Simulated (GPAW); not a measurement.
Records of electronic-structure calculations.

### YI3 monolayer: work function by functional and basis

The cell holds 8 atoms: 6 I and 2 Y. Its edges and angles: a = 7.708 Å, b = 7.708 Å, c = 21.532 Å, α = 90.0°, β = 90.0°, γ = 120.0°. Vacuum lies along c.

| Item | Value |
| --- | --- |
| method | GPAW, PAW setups; slab in vacuum (and 2 further levels or steps) |
| program | GPAW 26.7.0 |
| settings of one run | mode pw, cutoff 400 eV, PBE, k mesh (6, 6), fermi-dirac smearing, smearing width 0.05 eV, nbands 160, dipole on, probe 6.8 Å, vac 9 Å |
| cost | 10 runs, 2.2 h in all on 1 thread of Arm Neoverse V1, shared host (the runs of this entry) |
| notes | Work functions of a gapped slab move with the place of the Fermi level in the gap; over the runs without a planted fault the highest filled level on the mesh lies 6.42 (lcao) to 6.90 eV (vdW-DF2) under the upper vacuum level. The layer’s cell and atoms come from the relaxation; spin-orbit coupling and temperature are left out. |
| work function, upper and lower face (Fermi level placed in the gap by the smearing) | 4.904 and 4.898 eV |
| ionisation energy from the upper face (highest filled level on the mesh) | 6.63 eV |
| electron affinity from the upper face (lowest empty Kohn-Sham level on the mesh) | 3.48 eV |
| dipole along the normal | -9.0e-4 e Å, near the numerical noise |

With plane waves and PBE the ionisation energy from the upper face is 6.63 eV and the Kohn-Sham electron affinity 3.48 eV. The levels nearest the Fermi level on the mesh lie 3.15 eV apart, so the slab is gapped there: the smearing puts the Fermi level inside the gap, and from either face the ionisation energy is the work function plus 1.7 eV. Both are Kohn-Sham levels on the mesh, and semilocal gaps are too small, so the affinity tends to come out too large and the ionisation energy too small.

[Hosts, paths, dates, database ids (printed as entryN), source tags and the programs' standing remarks are cut or masked in the printed files.]
